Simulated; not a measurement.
# Scatterers in a linear Cd chain, part 4 of 5

Aim: how strongly do single defects scatter electrons in this chain?

DFT PBE, plane waves, PAW; relaxation of a chain's period (the session's first sound run).

So far, conductance of the junction (G₀): step 5 (transmission, 13 atoms, defect F placed at the side, bridge …) 7.0e-8.

### 6. Relaxing the junction, 14 atoms, defect CC set into the chain

This step: DFT PBE, plane waves, PAW; relaxation of a junction in a chain, ends held.

System of this step: linear Cd chain, CC set into the chain. The cell holds 14 atoms: 12 Cd and 2 C. Cell: a = 7.500 Å, b = 7.500 Å, c = 41.870 Å, α = 90.0°, β = 90.0°, γ = 90.0°. Regions: held atoms, 7 atoms (7 Cd); free atoms, 7 atoms (5 Cd and 2 C). Vacuum lies along a and b. The structure's axis is c.

7 atoms at the defect are free to relax, while 7 stay where the perfect chain has them, so that the ends still repeat as a lead.

Input file input.yaml:

```yaml
crystal:
  lattice:
    - [7.5, 0.0, 0.0]
    - [0.0, 7.5, 0.0]
    - [0.0, 0.0, 41.8697537044]
  atoms:
    - { symbol: Cd, position: [0.5, 0.5, 0.0] }
    - { symbol: Cd, position: [0.5, 0.5, 0.07781702] }
    - { symbol: Cd, position: [0.5, 0.5, 0.155634041] }
    - { symbol: Cd, position: [0.5, 0.5, 0.233451061] }
    - { symbol: Cd, position: [0.5, 0.5, 0.311268081] }
    - { symbol: Cd, position: [0.5, 0.5, 0.389085102] }
    - { symbol: Cd, position: [0.5, 0.5, 0.466902122] }
    - { symbol: Cd, position: [0.5, 0.5, 0.610914898] }
    - { symbol: Cd, position: [0.5, 0.5, 0.688731919] }
    - { symbol: Cd, position: [0.5, 0.5, 0.766548939] }
    - { symbol: Cd, position: [0.5, 0.5, 0.844365959] }
    - { symbol: Cd, position: [0.5, 0.5, 0.92218298] }
    - { symbol: C, position: [0.5, 0.5, 0.516818824] }
    - { symbol: C, position: [0.5, 0.5, 0.547150982] }
kpoints:
  mp_grid: { grid: [1, 1, 2] }
scf:
  occupations: { method: fermi_dirac, width: 0.05 }
hamiltonian:
  xc: pbe
relax:
  constraints: [{ sites: [0, 1, 2, 3, 9, 10, 11] }]
  f_tol: 0.03
  max_steps: 40
```

Launch:

```bash
$ dft run input.yaml --threads 4 --pin off --max-ram 8192MiB --backend cpu --events-out ev --progress --plain --runs-dir out
```

Numbers of over 12 decimals in the logs are rounded to 6 here.

Output:

```text
[...]
Crystal: 14 atoms, lattice volume = 2355.174 Å³
Basis set: ecut = 420 eV, 46123 PW (Γ), exchange–correlation on 108×108×576 points (8 copies of the dense FFT grid, shifted against one another)
Bands: 149, of which v1, the nominal top of the filled ones, is band 124 counted from 1 (123 counted from 0)
Symmetry: 8 space group operations
[...]
k-points: 2
[...]
SCF iter   1: F=—  HF=-99542.921707 eV  |F-HF|=—  |Δ(HF+E_count)|=         —  Δρ=2.68e-3  dr2=2.55e0  ethr=1.77e-3  ⟨swp⟩=10.5  Hψ=1404  notcnv=0  defer=2
[...]
SCF iter   8: F=-99542.747167 eV  HF=-99542.747172 eV  |F-HF|=4.64e-6  |Δ(HF+E_count)|=   2.49e-7  Δρ=1.09e-5  dr2=7.63e-6  ethr=9.07e-9  ⟨swp⟩=2.5  Hψ=899  notcnv=0
SCF 1 converged in 8 iterations: F = -99542.747167 eV  dr2 = 7.63e-6
[...]
relax step   1: F+E_penalty+E_count = -99542.74716725 eV  Δ(F+E_penalty+E_count) = +0.000e0 eV  max|allowed force component| = 1.556e0 eV/Å  Δτ_max = 0.0000 Å  (8 SCF iters, dr2 threshold 2.25e-5 eV, accepted)
[...]
SCF iter   8: F=-99543.173311 eV  HF=-99543.173336 eV  |F-HF|=2.49e-5  |Δ(HF+E_count)|=   1.25e-5  Δρ=2.82e-5  dr2=3.91e-5  ethr=4.03e-8  ⟨swp⟩=3.0  Hψ=971  notcnv=0
SCF 2 converged in 8 iterations: F = -99543.173311 eV  dr2 = 3.91e-5
relax step   2: F+E_penalty+E_count = -99543.17331082 eV  Δ(F+E_penalty+E_count) = -4.261e-1 eV  max|allowed force component| = 8.890e-1 eV/Å  Δτ_max = 0.1949 Å  (8 SCF iters, dr2 threshold 1.00e-4 eV, accepted)
[...]
SCF iter   8: F=-99543.022922 eV  HF=-99543.022935 eV  |F-HF|=1.36e-5  |Δ(HF+E_count)|=   2.89e-5  Δρ=2.85e-5  dr2=3.03e-5  ethr=1.99e-8  ⟨swp⟩=3.5  Hψ=1096  notcnv=0
SCF 3 converged in 8 iterations: F = -99543.022922 eV  dr2 = 3.03e-5
[...]
relax step   3: F+E_penalty+E_count = -99543.02292158 eV  Δ(F+E_penalty+E_count) = +1.504e-1 eV  max|allowed force component| = 2.867e0 eV/Å  Δτ_max = 0.1951 Å  (8 SCF iters, dr2 threshold 4.94e-5 eV, rejected (line search))
[... from here on, the SCF cycles and remarks between the steps are left out ...]
relax step   4: F+E_penalty+E_count = -99543.28673601 eV  Δ(F+E_penalty+E_count) = -1.134e-1 eV  max|allowed force component| = 2.621e-1 eV/Å  Δτ_max = 0.0952 Å  (13 SCF iters, accepted)
relax step   5: F+E_penalty+E_count = -99543.33632573 eV  Δ(F+E_penalty+E_count) = -4.959e-2 eV  max|allowed force component| = 2.249e-1 eV/Å  Δτ_max = 0.0976 Å  (8 SCF iters, dr2 threshold 5.97e-6 eV, accepted)
relax step   6: F+E_penalty+E_count = -99543.38464307 eV  Δ(F+E_penalty+E_count) = -4.832e-2 eV  max|allowed force component| = 1.041e-1 eV/Å  Δτ_max = 0.1493 Å  (9 SCF iters, dr2 threshold 4.39e-6 eV, accepted)
relax step   7: F+E_penalty+E_count = -99543.40587129 eV  Δ(F+E_penalty+E_count) = -2.123e-2 eV  max|allowed force component| = 5.217e-2 eV/Å  Δτ_max = 0.2000 Å  (9 SCF iters, dr2 threshold 2.32e-6 eV, accepted)
relax step   8: F+E_penalty+E_count = -99543.41882972 eV  Δ(F+E_penalty+E_count) = -1.296e-2 eV  max|allowed force component| = 6.384e-2 eV/Å  Δτ_max = 0.1960 Å  (13 SCF iters, accepted)
relax step   9: F+E_penalty+E_count = -99543.43798384 eV  Δ(F+E_penalty+E_count) = -1.915e-2 eV  max|allowed force component| = 8.730e-2 eV/Å  Δτ_max = 0.1952 Å  (10 SCF iters, dr2 threshold 1.02e-6 eV, accepted)
relax step  10: F+E_penalty+E_count = -99543.46518672 eV  Δ(F+E_penalty+E_count) = -2.720e-2 eV  max|allowed force component| = 7.356e-2 eV/Å  Δτ_max = 0.1960 Å  (9 SCF iters, dr2 threshold 7.62e-6 eV, accepted)
relax step  11: F+E_penalty+E_count = -99543.50180057 eV  Δ(F+E_penalty+E_count) = -3.661e-2 eV  max|allowed force component| = 1.238e-1 eV/Å  Δτ_max = 0.1945 Å  (10 SCF iters, dr2 threshold 3.84e-6 eV, accepted)
relax step  12: F+E_penalty+E_count = -99543.52638530 eV  Δ(F+E_penalty+E_count) = -2.458e-2 eV  max|allowed force component| = 2.033e-1 eV/Å  Δτ_max = 0.1960 Å  (9 SCF iters, dr2 threshold 1.09e-5 eV, accepted)
relax step  13: F+E_penalty+E_count = -99543.55887514 eV  Δ(F+E_penalty+E_count) = -3.249e-2 eV  max|allowed force component| = 1.456e-1 eV/Å  Δτ_max = 0.1923 Å  (9 SCF iters, dr2 threshold 4.13e-5 eV, accepted)
relax step  14: F+E_penalty+E_count = -99543.57170882 eV  Δ(F+E_penalty+E_count) = -1.283e-2 eV  max|allowed force component| = 6.271e-2 eV/Å  Δτ_max = 0.1907 Å  (9 SCF iters, dr2 threshold 1.09e-5 eV, accepted)
relax step  15: F+E_penalty+E_count = -99543.57277078 eV  Δ(F+E_penalty+E_count) = -1.062e-3 eV  max|allowed force component| = 1.684e-1 eV/Å  Δτ_max = 0.1940 Å  (13 SCF iters, accepted)
relax step  16: F+E_penalty+E_count = -99543.57547665 eV  Δ(F+E_penalty+E_count) = -2.706e-3 eV  max|allowed force component| = 5.214e-2 eV/Å  Δτ_max = 0.0566 Å  (9 SCF iters, dr2 threshold 5.26e-6 eV, accepted)
relax step  17: F+E_penalty+E_count = -99543.57589961 eV  Δ(F+E_penalty+E_count) = -4.230e-4 eV  max|allowed force component| = 3.273e-1 eV/Å  Δτ_max = 0.0399 Å  (12 SCF iters, accepted)
relax step  18: F+E_penalty+E_count = -99543.57676283 eV  Δ(F+E_penalty+E_count) = -8.632e-4 eV  max|allowed force component| = 6.317e-3 eV/Å  Δτ_max = 0.0186 Å  (5 SCF iters, dr2 threshold 1.03e-5 eV, accepted)
[...]
SCF iter   6: F=-99543.576766 eV  HF=-99543.576766 eV  |F-HF|=2.86e-8  |Δ(HF+E_count)|=   2.71e-8  Δρ=5.44e-7  dr2=3.99e-8  ethr=4.03e-11  ⟨swp⟩=4.0  Hψ=885  notcnv=0
SCF 19 converged in 6 iterations: F = -99543.576766 eV  dr2 = 3.99e-8
relax step  19: F+E_penalty+E_count = -99543.57676584 eV  Δ(F+E_penalty+E_count) = -3.011e-6 eV  max|allowed force component| = 6.164e-3 eV/Å  Δτ_max = 0.0000 Å  (6 SCF iters, accepted)
SCF converged after 6 iterations
Free energy (F): -99543.576766 eV
[...]
Internal energy: -99543.494678 eV  (E = F + TS)
E sigma→0 (E₀):  -99543.535722 eV
Entropy (-TS):   -0.082087 eV (-5.863 meV/atom)
Fermi energy:    -1.192584 eV
[...]
--- Forces (eV/Å), atoms counted from 1 ---
  atom   1  Cd     0.00000000     0.00000000    -0.03191355
  atom   2  Cd     0.00000000     0.00000000    -0.02725930
  atom   3  Cd     0.00000000     0.00000000    -0.04723839
  atom   4  Cd     0.00000000     0.00000000     0.09835989
  atom   5  Cd    -0.00000000     0.00000000    -0.00173319
  atom   6  Cd     0.00000000     0.00000000     0.00031875
  atom   7  Cd     0.00000000     0.00000000     0.00111246
  atom   8  Cd    -0.00000000     0.00000000    -0.00616378
  atom   9  Cd     0.00000000     0.00000000     0.00076201
  atom  10  Cd     0.00000000     0.00000000     0.16791135
  atom  11  Cd     0.00000000     0.00000000    -0.10295155
  atom  12  Cd    -0.00000000     0.00000000    -0.05257695
  atom  13  C     -0.00000000     0.00000000    -0.00419304
  atom  14  C      0.00000000     0.00000000     0.00555827
  max |Σ_I F_I| component: 7.02e-6 eV/Å
--- Relaxed structure (19 steps of the walk, 18 accepted, 0 SCFs on fresh bases) ---
  F+E_penalty+E_count = -99543.57676584 eV   max|allowed force component| = 6.164e-3 eV/Å
  atoms:
    - { symbol: Cd, position: [0.5, 0.5, 0.0] }
    - { symbol: Cd, position: [0.5, 0.5, 0.07781702] }
    - { symbol: Cd, position: [0.5, 0.5, 0.155634041] }
    - { symbol: Cd, position: [0.5, 0.5, 0.233451] }
    - { symbol: Cd, position: [0.5, 0.5, 0.355267] }
    - { symbol: Cd, position: [0.5, 0.5, 0.429736] }
    - { symbol: Cd, position: [0.5, 0.5, 0.497907] }
    - { symbol: Cd, position: [0.5, 0.5, 0.628430] }
    - { symbol: Cd, position: [0.5, 0.5, 0.695563] }
    - { symbol: Cd, position: [0.5, 0.5, 0.766549] }
    - { symbol: Cd, position: [0.5, 0.5, 0.844365959] }
    - { symbol: Cd, position: [0.5, 0.5, 0.922183] }
    - { symbol: C, position: [0.5, 0.5, 0.548487] }
    - { symbol: C, position: [0.5, 0.5, 0.578119] }
```

Elapsed: 2.7 min, on 4 threads of Intel Xeon Platinum 8488C (Sapphire Rapids), shared host; peak memory 3.2 GiB.

The steps of the relaxation:

| step | energy less that of the first step (eV) | largest force component (eV/Å) |
| --- | --- | --- |
| 1 | 0.0000 | 1.5564 |
| 2 | -0.4261 | 0.8890 |
| 3 | -0.2758 | 2.8672 |
| 4 | -0.5396 | 0.2621 |
| 5 | -0.5892 | 0.2249 |
| 6 | -0.6375 | 0.1041 |
| 7 | -0.6587 | 0.0522 |
| 8 | -0.6717 | 0.0638 |
| 9 | -0.6908 | 0.0873 |
| 10 | -0.7180 | 0.0736 |
| 11 | -0.7546 | 0.1238 |
| 12 | -0.7792 | 0.2033 |
| 13 | -0.8117 | 0.1456 |
| 14 | -0.8245 | 0.0627 |
| 15 | -0.8256 | 0.1684 |
| 16 | -0.8283 | 0.0521 |
| 17 | -0.8287 | 0.3273 |
| 18 | -0.8296 | 0.0063 |
| 19 | -0.8296 | 0.0062 |

Relaxation step 3 was tried and not accepted.

Forces are held to the 8 operations that the run works with; a distortion that breaks them can't arise in this run.

The atoms that moved most (Å):

| atom | dx | dy | dz | length |
| --- | --- | --- | --- | --- |
| Cd5 | 0.000 | 0.000 | 1.842 | 1.842 |
| Cd6 | 0.000 | 0.000 | 1.702 | 1.702 |
| C13 | 0.000 | 0.000 | 1.326 | 1.326 |
| Cd7 | 0.000 | 0.000 | 1.298 | 1.298 |
| C14 | 0.000 | 0.000 | 1.297 | 1.297 |
| Cd8 | 0.000 | 0.000 | 0.733 | 0.733 |
| Cd9 | 0.000 | 0.000 | 0.286 | 0.286 |

This step gave:

```
energy at zero smearing : -99543.5357 eV
```

The largest force component on a free atom ends at 0.006 eV/Å, under the limit of 0.03. The first C ends nearest to C at 1.24 Å and Cd at 2.12 Å. 4 atoms of the wire itself, hydrogen apart, moved by over 0.45 Å, up to 1.84 Å.

### 7. The open system, 14 atoms, defect CC set into the chain

This step: DFT PBE, plane waves, PAW; transmission of a junction in a chain.

The transmission is computed for this geometry in the same way.

Input file input.yaml:

```yaml
crystal:
  lattice:
    - [7.5, 0.0, 0.0]
    - [0.0, 7.5, 0.0]
    - [0.0, 0.0, 41.8697537044]
  atoms:
    - { symbol: Cd, position: [0.5, 0.5, 0.0] }
    - { symbol: Cd, position: [0.5, 0.5, 0.07781702] }
    - { symbol: Cd, position: [0.5, 0.5, 0.155634041] }
    - { symbol: Cd, position: [0.5, 0.5, 0.233451061] }
    - { symbol: Cd, position: [0.5, 0.5, 0.3552666703] }
    - { symbol: Cd, position: [0.5, 0.5, 0.4297358518] }
    - { symbol: Cd, position: [0.5, 0.5, 0.4979074007] }
    - { symbol: Cd, position: [0.5, 0.5, 0.6284301162] }
    - { symbol: Cd, position: [0.5, 0.5, 0.6955629121] }
    - { symbol: Cd, position: [0.5, 0.5, 0.766548939] }
    - { symbol: Cd, position: [0.5, 0.5, 0.844365959] }
    - { symbol: Cd, position: [0.5, 0.5, 0.92218298] }
    - { symbol: C, position: [0.5, 0.5, 0.5484868138] }
    - { symbol: C, position: [0.5, 0.5, 0.5781194868] }
kpoints:
  mp_grid: { grid: [1, 1, 3] }
scf:
  occupations: { method: fermi_dirac, width: 0.05 }
hamiltonian:
  xc: pbe
output:
  transmission:
    e_range: [-2, 2]
    de: 0.035
    kmesh: [1, 1]
    reduced_basis: true
    leads: [[11, 0]]
  dos: { projected: true, e_range: [-4, 3] }
  write_potential: true
  write_density: true
  volumetric_format: npy
```

Output:

```text
[...]
Crystal: 14 atoms, lattice volume = 2355.174 Å³
Basis set: ecut = 420 eV, 46123 PW (Γ)
Bands: 149, of which v1, the nominal top of the filled ones, is band 124 counted from 1 (123 counted from 0)
Symmetry: 8 space group operations
[...]
k-points: 2 of 3 (time reversal used)
[...]
SCF iter   1: F=—  HF=-99543.706247 eV  |F-HF|=—  |Δ(HF+E_count)|=         —  Δρ=2.73e-3  dr2=5.25e0  ethr=1.77e-3  ⟨swp⟩=9.0  Hψ=1417  notcnv=0  defer=8
[...]
SCF iter  14: F=-99543.578985 eV  HF=-99543.578985 eV  |F-HF|=1.29e-8  |Δ(HF+E_count)|=   2.08e-8  Δρ=7.39e-7  dr2=2.22e-8  ethr=4.03e-11  ⟨swp⟩=20.5  Hψ=1471  notcnv=0
SCF 1 converged in 14 iterations: F = -99543.578985 eV  dr2 = 2.22e-8
[...]
transmission: 53 of 318 steps passed
transmission: 106 of 318 steps passed
[...]
transmission: 318 of 318 steps passed
[...]
Second SCF, for the conductance: iteration 1, dr2 6.913e-4 eV
Second SCF, for the conductance: iteration 2, dr2 2.316e-3 eV
Second SCF, for the conductance: iteration 3, dr2 1.529e-3 eV
Second SCF, for the conductance: iteration 4, dr2 1.401e-4 eV
Second SCF, for the conductance: iteration 5, dr2 1.844e-5 eV
Second SCF, for the conductance: iteration 6, dr2 4.974e-7 eV
Second SCF, for the conductance: iteration 7, dr2 6.787e-8 eV
transmission: 53 of 318 steps passed
transmission: 106 of 318 steps passed
[...]
transmission: 318 of 318 steps passed
SCF converged after 14 iterations
Free energy (F): -99543.578985 eV
[...]
Internal energy: -99543.500689 eV  (E = F + TS)
E sigma→0 (E₀):  -99543.539837 eV
Entropy (-TS):   -0.078296 eV (-5.593 meV/atom)
Fermi energy:    -1.192618 eV
[...]
--- Band table (eV) ---
  k-point 0: bands = [... 120 lower, -3.4623, -2.8878, -2.2010, -1.2456, -1.1411, -0.2167, -0.2167, -0.0343, ... 21 higher]
  k-point 1: bands = [... 120 lower, -3.4326, -2.9014, -2.1891, -1.3079, -1.0755, -0.2168, -0.2168, -0.0586, ... 21 higher]
--- Transmission ---
  basis      : 497 plane waves across, 53 finite elements along
  points     : 1, standing for a mesh of 1 x 1
[...]
filled         : 13.1 meV under the level at which it is neutral
    channels       : 0.000000e0 a spin
[...]
slowest decay  : 0.0592 /Å at (0.0000, 0.0000)
  junction   : crystal 0 to crystal 0, 1.63 to 40.24 Å
    transmission   : 0.000000e0 a spin
[...]
conductance    : 6.0209e2 S/m² at 300 K (6.0231e2 on every other energy)
[...]
resistance     : 1.6602e9 Ω µm² beyond half of each lead's own
```

Wall time 1.9 min (4 threads); peak memory 5.6 GiB.

Numbers from this step:

```yaml
energy_at_zero_smearing: -99543.5398 eV
step_of_the_lead_s_hamiltonian: 30.9 meV
slowest_decay_in_the_lead_at_the_energy_nearest_the_fermi_level: 0.0592 Å⁻¹
conductance_of_the_junction: 4.37e-12 G₀
```

The transmission, one spin by energy, zero at the Fermi level:

| energy (eV) | transmission, one spin |
| --- | --- |
| -2.000 | 0.00550 |
| -1.790 | 0.00234 |
| -1.615 | 0.00156 |
| -1.405 | 0.00120 |
| -1.195 | 0.00112 |
| -0.985 | 0.00119 |
| -0.810 | 0.00132 |
| -0.600 | 0.00121 |
| -0.390 | 0 |
| -0.215 | 0 |
| -0.005 | 0 |
| 0.205 | 0 |
| 0.415 | 0 |
| 0.590 | 0.00140 |
| 0.800 | 0.00255 |
| 1.010 | 0.00293 |
| 1.185 | 0.00329 |
| 1.325 | 0.129 |
| 1.395 | 0.0143 |
| 1.605 | 0.0106 |
| 1.815 | 0.0196 |

Table of open channels of the lead, one spin by energy, zero at the Fermi level:

energy (eV), open channels of the lead, one spin and a bar:
```
   -2.000       1.00 ##########
   -1.790       1.00 ##########
   -1.615       1.00 ##########
   -1.405       1.00 ##########
   -1.195       1.00 ##########
   -0.985       1.00 ##########
   -0.810       1.00 ##########
   -0.600       1.00 ##########
   -0.390       0.00 
   -0.215       0.00 
   -0.005       0.00 
    0.205       0.00 
    0.415       0.00 
    0.590       1.00 ##########
    0.800       1.00 ##########
    1.010       1.00 ##########
    1.185       1.00 ##########
    1.395       3.00 ##############################
    1.605       3.00 ##############################
    1.815       3.00 ##############################
```

Projected DOS an atom over height of the atomic layer and energy from the Fermi level. Layers: Cd Cd Cd Cd Cd Cd Cd C C Cd Cd Cd Cd Cd (hydrogen named only where alone); broadened by a Gaussian of 0.15 eV, since few k-points sample the long cell.

Ten even steps from '0' (0.00 states/eV) to '9' (4.26 states/eV), each cell a mean:
```
00000000000000
00000000000000
00000000000000
00000000000000
00000000000000
00000120010000
00000120010000
00000000000000
00000000000000
11110000000000
11110000000000
00000000000000
00120000000011
00110000000011
10013008700100
11026019900110
01011001100101
01020000000102
20210000001020
11310100001021
23302501000023
32100200000013
```
Columns: height of the atomic layer (Å) from 0 to 38.6 (not evenly spaced); rows upwards: energy from the Fermi level (eV) from -3.98 to 1.47.

The conductance is 4.4e-12 G₀, with 0 channels a spin open in the lead. The lead's Hamiltonian steps by 30.9 meV, which the program calls too much for a lead. The largest term of the program's error estimate is 282 %.

(Part 4 of 5 ends here.)

[Logs are printed without paths, hosts, clocks, repeated set-up lines and the standing remarks that a program may print on its own settings, such as how far it seeks lower states.]

[Hosts, paths, dates, database ids (printed as entryN), source tags and the programs' standing remarks are cut or masked in the printed files.]
